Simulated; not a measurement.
# Simulated STM of Au(531), part 2 of 3

Wanted: filled- and empty-state images of Au(531).

Plane-wave DFT, r2SCAN, built-in PAW (the session's first sound run).

So far, work function, upper face (eV): step 2 (relaxation) 4.96.

**3. Band densities for the images**

This step: plane-wave DFT, r2SCAN, built-in PAW; Tersoff-Hamann images.

In the Tersoff-Hamann model the current follows the density of the states between the Fermi level and the bias, at the tip's place. That density is a faint tail, so the mesh is dense, empty bands are added and converged tightly, and narrow windows give the spectrum.

Input file input.yaml:

```yaml
crystal:
  lattice:
    - [4.99695908, 0.0, 0.0]
    - [-0.83282651, 4.92706809, 0.0]
    - [0.0, 0.0, 23.8964587186]
  atoms:
    - { symbol: Au, position: [0.77142857, 0.62857143, 0.3557012401] }
    - { symbol: Au, position: [0.02857143, 0.17142857, 0.3845609921] }
    - { symbol: Au, position: [0.28571429, 0.71428571, 0.4134207441] }
    - { symbol: Au, position: [0.5373545612, 0.2552854578, 0.4385937099] }
    - { symbol: Au, position: [0.7980558375, 0.8002487337, 0.4725442637] }
    - { symbol: Au, position: [0.0533219632, 0.341134963, 0.502477488] }
    - { symbol: Au, position: [0.3173793322, 0.8912367574, 0.5283110069] }
    - { symbol: Au, position: [0.580932349, 0.4473948137, 0.5625752472] }
    - { symbol: Au, position: [0.8119185522, 0.9798634791, 0.5962207863] }
    - { symbol: Au, position: [0.0860176546, 0.5282075193, 0.6191362904] }
    - { symbol: Au, position: [0.3231956001, 0.0677865427, 0.6395769012] }
kpoints:
  mp_grid: { grid: [12, 12, 1] }
hamiltonian:
  xc: r2scan
scf:
  occupations: { method: fermi_dirac, width: 0.05 }
  convergence: { dr2_threshold: 1.0e-09 }
  n_extra_bands: 23
efield:
  axis: 3
  dipole_correction: true
  ramp_position: 0.97
  ramp_width: 0.06
output:
  band_densities:
    - { e_range: [-0.2, 0] }
    - { e_range: [-0.7, 0] }
    - { e_range: [-1.5, 0] }
    - { e_range: [0, 0.2] }
    - { e_range: [0, 0.7] }
    - { e_range: [0, 1.5] }
    - { e_range: [-2.0, -1.8] }
    - { e_range: [-1.8, -1.6] }
    - { e_range: [-1.6, -1.4] }
    - { e_range: [-1.4, -1.2] }
    - { e_range: [-1.2, -1.0] }
    - { e_range: [-1.0, -0.8] }
    - { e_range: [-0.8, -0.6] }
    - { e_range: [-0.6, -0.4] }
    - { e_range: [-0.4, -0.2] }
    - { e_range: [0.2, 0.4] }
    - { e_range: [0.4, 0.6] }
    - { e_range: [0.6, 0.8] }
    - { e_range: [0.8, 1.0] }
    - { e_range: [1.0, 1.2] }
    - { e_range: [1.2, 1.4] }
    - { e_range: [1.4, 1.6] }
    - { e_range: [1.6, 1.8] }
    - { e_range: [1.8, 2.0] }
  band_residual_tolerance: 0.0001
  dos: { projected: true, e_range: [-5, 4] }
  write_potential: true
  write_density: true
  volumetric_format: npy
```

On the command line:

```bash
dft run input.yaml --threads 4 --pin off --max-ram 12288MiB --backend cpu --events-out ev --progress --plain --runs-dir out
```

Numbers of over 12 decimals in the logs are rounded to 6 here.

Log:

```text
[...]
Crystal: 11 atoms, lattice volume = 588.339 Å³
Basis set: ecut = 500 eV, 14881 PW (Γ), exchange–correlation on 160×160×720 points (64 copies of the dense FFT grid, shifted against one another)
Bands: 128, of which v1, the nominal top of the filled ones, is band 105 counted from 1 (104 counted from 0)
Symmetry: 1 space group operations
[...]
k-points: 74 of 144 (time reversal used)
[...]
SCF iter   1: F=—  HF=-144795.190807 eV  |F-HF|=—  |Δ(HF+E_count)|=         —  Δρ=8.58e-3  dr2=4.97e-1  dr2_τ=4.07e-2  ethr=1.77e-3  p=-0.006 e·Å  D=-1.89e-3 V/Å  ΔV_dip=0.05 eV  dr2_dipole=1.59e-4  V_vac-E_F(+/−)=4.86/4.81 eV  ⟨swp⟩=7.3  Hψ=39166  notcnv=0  defer=621
[...]
SCF iter  12: F=-144795.146143 eV  HF=-144795.146143 eV  |F-HF|=9.02e-10  |Δ(HF+E_count)|=  8.15e-10  Δρ=1.37e-7  dr2=7.18e-10  dr2_τ=1.37e-11  ethr=1.00e-12  p=-0.006 e·Å  D=-1.90e-3 V/Å  ΔV_dip=0.05 eV  dr2_dipole=1.89e-10  V_vac-E_F(+/−)=4.88/4.83 eV  ⟨swp⟩=9.0  Hψ=32098  notcnv=0
SCF 1 converged in 12 iterations: F = -144795.146143 eV  dr2 = 7.18e-10
[...]
SCF converged after 12 iterations
[...]
Free energy (F): -144795.146143 eV
[...]
Internal energy: -144795.116511 eV  (E = F + TS)
E sigma→0 (E₀):  -144795.131327 eV
Entropy (-TS):   -0.029632 eV (-2.694 meV/atom)
Fermi energy:    3.152955 eV
Dipole field:    D = -0.001907 V/Å  (p = -0.006200 e·Å, saw-weighted, corrected)
Work function:   Φ+ = 4.8786 eV   Φ− = 4.8331 eV
[...]
--- Band table (eV; the first three rows and the last of 74) ---
  k-point 0: bands = [... 101 lower, 1.3453, 3.1476, 3.7391, 4.6679, 4.8660, 4.9094, 5.4887, 5.7218, ... 19 higher]
  k-point 1: bands = [... 101 lower, 1.3659, 3.0363, 3.3152, 4.4720, 4.6796, 4.9798, 5.5002, 5.7534, ... 19 higher]
  k-point 2: bands = [... 101 lower, 1.4500, 2.2120, 3.3817, 3.6750, 4.5399, 5.0979, 5.4026, 5.7398, ... 19 higher]
  k-point 73: bands = [... 101 lower, 1.6346, 1.8281, 1.9001, 2.0294, 2.3005, 3.1132, 3.6954, 3.9718, ... 19 higher]
--- Band densities, each state counted as filled ---
  window                                       electrons  max residual (eV)  cut levels
  e_range: [-0.2, 0]                            0.611111             1.8e-6           0
  e_range: [-0.7, 0]                            1.916667             1.8e-6           0
  e_range: [-1.5, 0]                            4.555556             1.8e-6           0
  e_range: [0, 0.2]                             0.694444             4.9e-6           0
  e_range: [0, 0.7]                             2.611111             2.4e-5           0
  e_range: [0, 1.5]                             5.333333             2.9e-5           0
  e_range: [-2, -1.8]                           3.805556             1.0e-6           0
  e_range: [-1.8, -1.6]                         1.430556             9.6e-7           0
  e_range: [-1.6, -1.4]                         0.902778             8.8e-7           0
  e_range: [-1.4, -1.2]                         0.694444             1.4e-6           0
  e_range: [-1.2, -1]                           0.569444             1.4e-6           0
  e_range: [-1, -0.8]                           0.513889             1.5e-6           0
  e_range: [-0.8, -0.6]                         0.555556             1.4e-6           0
  e_range: [-0.6, -0.4]                         0.666667             1.5e-6           0
  e_range: [-0.4, -0.2]                         0.500000             9.2e-7           0
  e_range: [0.2, 0.4]                           0.805556             7.8e-6           0
  e_range: [0.4, 0.6]                           0.555556             2.4e-5           0
  e_range: [0.6, 0.8]                           0.958333             2.3e-5           0
  e_range: [0.8, 1]                             0.486111             2.2e-5           0
  e_range: [1, 1.2]                             0.611111             2.9e-5           0
  e_range: [1.2, 1.4]                           0.875000             2.5e-5           0
  e_range: [1.4, 1.6]                           0.722222             2.2e-5           0
  e_range: [1.6, 1.8]                           0.736111             2.1e-5           0
  e_range: [1.8, 2]                             0.791667             1.6e-5           0
```

The job ended after 11 min (4 threads of Arm Neoverse V1, shared host; peak memory 7.6 GiB; 45 min of CPU time).

This step gave:

| Quantity | Value |
| --- | --- |
| energy at zero smearing | -144795.1313 eV |
| work function, upper face | 4.879 eV |
| work function, lower face | 4.833 eV |
| dipole along the normal | -0.006200 e·Å |
| decay constant at -0.2 V | 1.168 Å⁻¹ |
| decay constant at -0.7 V | 1.237 Å⁻¹ |
| decay constant at -1.5 V | 1.288 Å⁻¹ |
| decay constant at +0.2 V | 1.201 Å⁻¹ |
| decay constant at +0.7 V | 1.135 Å⁻¹ |
| decay constant at +1.5 V | 1.127 Å⁻¹ |
| step between the vacuum levels | 0.04557 eV |

Tip height over the top atom over a1 and a2. Constant current at the density 7.352e-06 e/Å^3, sample bias +0.2 V.

Ten even steps from '0' (3.13 Å) to '9' (3.76 Å):
```
67899999887654333345
67889988876543222345
67788887765432222345
56777777654321112345
56677766543210011234
55666665432100001234
45566554432100001234
45555554321000001234
45555554322100001234
45555554432110011234
45556655443221112234
45666666554332222234
55667777665433222334
56677887776543322334
56788888877654333345
67788999887654433345
67889999987765433445
67899999988765433445
77899999987765433445
77899999987654333445
```
Columns: a1 from 0 to 0.95; rows upwards: a2 from 0 to 0.95.

Tip height over the top atom over a1 and a2. Constant current at the density 5.081e-05 e/Å^3, sample bias +0.7 V.

Values in Å, 12 rows by 16 columns, each cell a mean:
```
3.56 3.62 3.67 3.71 3.72 3.71 3.68 3.63 3.55 3.48 3.40 3.34 3.31 3.34 3.40 3.47
3.52 3.58 3.63 3.65 3.66 3.64 3.61 3.55 3.47 3.39 3.32 3.27 3.26 3.30 3.36 3.44
3.48 3.53 3.57 3.59 3.59 3.56 3.52 3.46 3.38 3.30 3.24 3.20 3.21 3.25 3.32 3.40
3.43 3.47 3.50 3.52 3.51 3.48 3.43 3.37 3.29 3.22 3.17 3.14 3.17 3.22 3.29 3.36
3.40 3.44 3.47 3.48 3.47 3.44 3.40 3.34 3.27 3.20 3.16 3.14 3.16 3.21 3.27 3.34
3.40 3.44 3.46 3.48 3.47 3.45 3.42 3.37 3.30 3.25 3.20 3.18 3.19 3.23 3.28 3.34
3.42 3.46 3.50 3.52 3.53 3.52 3.49 3.46 3.40 3.34 3.29 3.25 3.24 3.26 3.30 3.36
3.45 3.51 3.55 3.58 3.60 3.60 3.58 3.55 3.49 3.43 3.37 3.32 3.29 3.30 3.34 3.39
3.50 3.56 3.61 3.65 3.67 3.67 3.66 3.62 3.57 3.50 3.44 3.38 3.34 3.34 3.37 3.43
3.55 3.61 3.67 3.71 3.73 3.73 3.72 3.68 3.62 3.55 3.48 3.41 3.37 3.37 3.40 3.47
3.57 3.64 3.69 3.73 3.76 3.76 3.74 3.70 3.63 3.56 3.49 3.42 3.37 3.38 3.42 3.49
3.58 3.65 3.70 3.74 3.76 3.75 3.73 3.68 3.61 3.54 3.46 3.40 3.36 3.37 3.42 3.49
```
Columns: a1 from 0 to 0.95; rows upwards: a2 from 0 to 0.95.

Tip height over the top atom over a1 and a2. Constant current at the density 6.550e-06 e/Å^3, sample bias -0.2 V.

Values in Å, 12 rows by 16 columns, each cell a mean:
```
3.56 3.61 3.65 3.67 3.67 3.65 3.62 3.57 3.50 3.43 3.37 3.34 3.33 3.37 3.42 3.49
3.52 3.57 3.60 3.62 3.61 3.59 3.55 3.49 3.42 3.35 3.30 3.27 3.28 3.32 3.38 3.45
3.47 3.52 3.54 3.55 3.54 3.51 3.47 3.41 3.33 3.27 3.23 3.21 3.24 3.29 3.35 3.41
3.43 3.47 3.49 3.49 3.48 3.45 3.40 3.34 3.27 3.22 3.18 3.18 3.21 3.26 3.32 3.38
3.42 3.45 3.47 3.47 3.46 3.43 3.39 3.34 3.28 3.23 3.20 3.20 3.23 3.27 3.32 3.37
3.43 3.46 3.48 3.49 3.48 3.46 3.43 3.39 3.33 3.29 3.26 3.25 3.26 3.30 3.34 3.38
3.46 3.50 3.52 3.54 3.54 3.53 3.51 3.48 3.43 3.38 3.35 3.32 3.32 3.34 3.37 3.42
3.50 3.54 3.58 3.60 3.61 3.60 3.59 3.56 3.51 3.46 3.42 3.38 3.37 3.38 3.41 3.45
3.54 3.59 3.63 3.65 3.67 3.67 3.65 3.62 3.57 3.52 3.47 3.43 3.40 3.41 3.44 3.48
3.57 3.63 3.67 3.70 3.71 3.71 3.69 3.66 3.60 3.55 3.49 3.45 3.42 3.43 3.46 3.51
3.59 3.64 3.68 3.71 3.73 3.72 3.70 3.66 3.60 3.54 3.48 3.43 3.41 3.42 3.46 3.52
3.58 3.64 3.68 3.71 3.72 3.70 3.68 3.63 3.57 3.51 3.44 3.40 3.38 3.40 3.45 3.51
```
Columns: a1 from 0 to 0.95; rows upwards: a2 from 0 to 0.95.

Tip height over the top atom over a1 and a2. Constant current at the density 1.229e-05 e/Å^3, sample bias -0.7 V.

Values in Å, 12 rows by 16 columns, each cell a mean:
```
3.54 3.60 3.64 3.66 3.67 3.66 3.63 3.59 3.52 3.46 3.40 3.36 3.34 3.36 3.41 3.47
3.52 3.57 3.60 3.62 3.62 3.60 3.57 3.52 3.45 3.39 3.33 3.30 3.30 3.33 3.39 3.45
3.50 3.54 3.57 3.58 3.57 3.54 3.50 3.45 3.38 3.31 3.27 3.25 3.27 3.31 3.37 3.43
3.48 3.51 3.53 3.54 3.52 3.49 3.44 3.38 3.31 3.25 3.22 3.22 3.25 3.31 3.37 3.42
3.48 3.50 3.52 3.52 3.50 3.46 3.41 3.36 3.29 3.25 3.22 3.23 3.27 3.32 3.37 3.43
3.48 3.50 3.52 3.52 3.50 3.47 3.43 3.38 3.33 3.29 3.27 3.27 3.30 3.34 3.39 3.44
3.49 3.52 3.54 3.54 3.54 3.52 3.49 3.45 3.41 3.37 3.34 3.33 3.34 3.37 3.41 3.45
3.51 3.54 3.56 3.58 3.59 3.58 3.56 3.53 3.48 3.44 3.40 3.38 3.37 3.39 3.42 3.46
3.52 3.56 3.60 3.62 3.64 3.63 3.62 3.59 3.54 3.50 3.45 3.42 3.40 3.41 3.43 3.47
3.54 3.59 3.63 3.66 3.68 3.68 3.66 3.64 3.59 3.53 3.48 3.44 3.41 3.41 3.44 3.48
3.56 3.61 3.65 3.68 3.70 3.70 3.68 3.65 3.59 3.54 3.48 3.43 3.40 3.41 3.44 3.49
3.56 3.61 3.66 3.69 3.70 3.69 3.67 3.63 3.57 3.52 3.46 3.41 3.38 3.39 3.43 3.49
```
Columns: a1 from 0 to 0.95; rows upwards: a2 from 0 to 0.95.

Density over a1 and a2. Constant height 3.5 Å over the top atom, sample bias +0.7 V.

Ten even steps from '_' (2.50 × 1e-5 e/Å³) to '@' (9.83 × 1e-5 e/Å³):
```
==++**##%%%%%%%%##**++--::::........::--
==++**##########**++==--::..........::--
--==++**********++==--::....____....::::
--====++++++++====--::....________....::
::--==========----::....____________..::
::------==------::....______________....
::::----------::::....______________....
::::::------::::....________________....
..::::------::::::....______________....
::::::--------::::......____________....
::::------------::::::....__________....
::::----========----::::....______......
::--====++++++++====--::::............::
----==++++******++++==--::::..........::
--==++****######****++==--::........::::
--==**####%%%%%%##**++==--::::......::--
==++**##%%@@@@@@%%##**++--::::....::::--
==++##%%@@@@@@@@%%##**++--::::....::::--
==++##%%@@@@@@@@%%##**==--::::....::::--
==++##%%@@@@@@@@%%##++==--::......::::--
```
Columns: a1 from 0 to 0.95; rows upwards: a2 from 0 to 0.95.

Table of local density of states 4 A over the top atom by energy, zero at the Fermi level; values in e/(Å³ eV):

```tsv
energy (eV)	mean over the cell	over Au (atom 11)
-1.90	2.5e-6	5.4e-6
-1.70	7.0e-6	1.2e-5
-1.50	4.3e-6	7.9e-6
-1.30	3.9e-6	8.0e-6
-1.10	2.8e-6	5.1e-6
-0.90	2.6e-6	4.0e-6
-0.70	2.3e-6	2.8e-6
-0.50	3.8e-6	5.0e-6
-0.30	3.6e-6	6.3e-6
-0.10	1.0e-5	1.6e-5
0.10	1.1e-5	1.9e-5
0.30	2.5e-5	3.9e-5
0.50	2.3e-5	3.9e-5
0.70	3.2e-5	6.2e-5
0.90	2.2e-5	4.4e-5
1.10	2.1e-5	3.1e-5
1.30	2.9e-5	4.5e-5
1.50	1.9e-5	3.0e-5
1.70	2.8e-5	4.1e-5
1.90	3.2e-5	4.9e-5
```

States from 0 to 1.5 eV. Table of planar mean of the window's density by height over the top atom:

```tsv
height over the top atom (Å)	planar mean of the window's density (e/Å³)
1.50	0.00718
1.75	0.00453
2.00	0.00277
2.25	0.00165
2.50	9.7e-4
2.75	5.7e-4
3.00	3.3e-4
3.25	1.9e-4
3.50	1.1e-4
3.75	6.1e-5
4.00	3.5e-5
4.25	2.0e-5
4.50	1.1e-5
4.75	6.4e-6
5.00	3.6e-6
5.25	2.1e-6
5.50	1.2e-6
5.75	6.7e-7
6.00	3.8e-7
6.25	2.1e-7
6.50	1.2e-7
6.75	6.8e-8
7.00	3.8e-8
```

Projected DOS per atom over height of the atomic layer and energy from the Fermi level. Layers: Au Au Au Au Au Au Au Au Au Au Au from below.

Values in states/eV, 22 rows by 11 columns, each cell a mean:
```
0.07 0.12 0.15 0.13 0.14 0.14 0.14 0.13 0.14 0.12 0.10
0.09 0.11 0.13 0.12 0.12 0.10 0.11 0.12 0.12 0.11 0.11
0.21 0.18 0.18 0.23 0.18 0.20 0.18 0.22 0.17 0.16 0.22
0.26 0.19 0.19 0.22 0.16 0.21 0.18 0.22 0.21 0.16 0.25
0.18 0.16 0.16 0.16 0.17 0.14 0.16 0.16 0.15 0.15 0.16
0.21 0.24 0.23 0.19 0.24 0.22 0.24 0.19 0.20 0.23 0.17
0.20 0.27 0.21 0.21 0.22 0.23 0.22 0.20 0.19 0.25 0.18
0.27 0.19 0.20 0.20 0.23 0.19 0.24 0.19 0.19 0.18 0.26
0.38 0.24 0.25 0.28 0.27 0.21 0.28 0.26 0.23 0.23 0.36
0.33 0.29 0.25 0.27 0.24 0.25 0.24 0.27 0.24 0.28 0.31
0.21 0.24 0.21 0.19 0.17 0.20 0.17 0.19 0.22 0.24 0.20
0.31 0.33 0.29 0.22 0.27 0.25 0.24 0.21 0.30 0.36 0.25
0.31 0.23 0.21 0.19 0.19 0.23 0.18 0.21 0.21 0.24 0.30
0.63 0.46 0.40 0.32 0.32 0.39 0.33 0.33 0.53 0.58 0.72
2.01 1.90 1.81 1.62 1.49 1.55 1.53 1.59 1.66 1.78 2.11
3.98 3.36 2.37 2.44 2.46 2.70 2.20 2.26 2.30 3.06 2.99
3.36 2.57 1.71 2.21 1.55 1.62 1.70 2.39 2.10 2.80 3.02
2.85 2.54 2.34 1.72 1.97 1.95 2.02 1.76 2.67 2.73 2.06
2.76 2.39 1.94 1.60 1.65 1.84 1.60 1.61 2.11 2.51 2.04
3.48 2.28 2.21 2.16 1.77 1.92 1.71 1.96 2.11 2.20 2.51
2.19 2.60 2.67 2.05 2.40 2.45 2.24 2.20 2.41 2.35 2.44
1.69 2.33 2.35 2.45 2.05 2.10 2.14 2.10 2.22 2.01 2.44
```
Columns: height of the atomic layer (Å) from 8.5 to 15.3 (not evenly spaced); rows upwards: energy from the Fermi level (eV) from -4.97 to 3.92.

Band density in the cb plane at fractional x = 0.053, with atoms of Au within 0.2 Å of it.

Ten steps, logarithmic in the rise over the least value, from '0' (0.00 × 1e-2 Å⁻³) to '9' (1.66 × 1e-2 Å⁻³), each cell a mean:
```
00000011234556655555555444555556654321000000
00000012344555555555555555555555544211000000
00000012345555555555555555555655543210000000
00000012455655556554555555556765543210000000
00000012455655566544455554457876543210000000
00000012345555555544566554358987653210000000
00000012345555554445678654458987654210000000
00000012345555654446799754458986654210000000
00000012345667875446899764456766543211000000
00000012345678975445798654445555544211000000
00000011345679974445677554455556554321000000
00000011245668874445555544555566654321000000
00000011234567765555554444566566654321000000
```
Columns run along c (16.0 Å, from fractional 0.18 to 0.85 of the cell), rows up along b (5.0 Å). Atoms in or near the plane, at fractional coordinates: Au at (0.38, 0.17), Au at (0.50, 0.34), Au at (0.62, 0.53).

Band density in the cb plane at fractional x = 0.053, with atoms of Au within 0.2 Å of it.

Values in units of 1e-2 Å⁻³, 7 rows by 16 columns, each cell a mean:
```
0.0 0.0 0.1 0.3 0.7 0.7 0.4 0.5 0.5 0.5 0.6 0.6 0.3 0.0 0.0 0.0
0.0 0.0 0.1 0.4 0.6 0.6 0.5 0.6 0.5 0.4 0.9 0.7 0.3 0.0 0.0 0.0
0.0 0.0 0.1 0.4 0.6 0.6 0.5 0.5 0.5 0.4 2.6 1.4 0.4 0.0 0.0 0.0
0.0 0.0 0.1 0.3 0.6 0.5 0.4 1.5 1.4 0.4 3.4 1.7 0.4 0.0 0.0 0.0
0.0 0.0 0.0 0.4 1.3 1.4 0.5 3.2 2.7 0.5 1.3 1.0 0.3 0.0 0.0 0.0
0.0 0.0 0.0 0.5 2.1 3.3 0.4 1.4 1.2 0.4 0.5 0.6 0.3 0.0 0.0 0.0
0.0 0.0 0.0 0.4 1.5 2.1 0.4 0.5 0.5 0.5 0.6 0.8 0.3 0.0 0.0 0.0
```
Columns run along c (16.0 Å, from fractional 0.18 to 0.85 of the cell), rows up along b (5.0 Å). Atoms in or near the plane, at fractional coordinates: Au at (0.38, 0.17), Au at (0.50, 0.34), Au at (0.62, 0.53).

Band density in the cb plane at fractional x = 0.053, with atoms of Au within 0.2 Å of it.

Ten steps, logarithmic in the rise over the least value, from '0' (0.00 Å⁻³) to '9' (0.14 Å⁻³), each cell a mean:
```
00000001234555554344454444455455543210000000
00000001234444444444555444444444443210000000
00000012344444444444554444445555433210000000
00000012345554455444444443456765543210000000
00000012344554455444444433458976643210000000
00000011234444444334555543468987753210000000
00000001234444444345687653368987653210000000
00000001234556654356899764357886643210000000
00000001234567865357899864356765543210000000
00000001245678975346788754344555432110000000
00000001245779985334577543344445443210000000
00000001245678975334454433444455543210000000
00000001234567865334444444455455543210000000
```
Columns run along c (16.0 Å, from fractional 0.18 to 0.85 of the cell), rows up along b (5.0 Å). Atoms in or near the plane, at fractional coordinates: Au at (0.38, 0.17), Au at (0.50, 0.34), Au at (0.62, 0.53).

By hand: a state at energy E under a flat barrier decays with κ = 0.512 √(barrier in eV) Å⁻¹. For the window at +0.2 V the mean barrier is 4.88 − (+0.10) = 4.78 eV, so κ = 1.12 Å⁻¹ for states at the zone centre; the fit gives 1.20 Å⁻¹. It is larger, as for states with momentum along the surface, which decay faster.

Over the biases and setpoints the corrugation runs from 0.50 to 0.68 Å.

[end of part 2 of 3]

[Logs are printed without paths, hosts, clocks, repeated set-up lines and the standing remarks that a program may print on its own settings, such as how far it seeks lower states.]

[Hosts, paths, dates, database ids (printed as entryN), source tags and the programs' standing remarks are cut or masked in the printed files.]
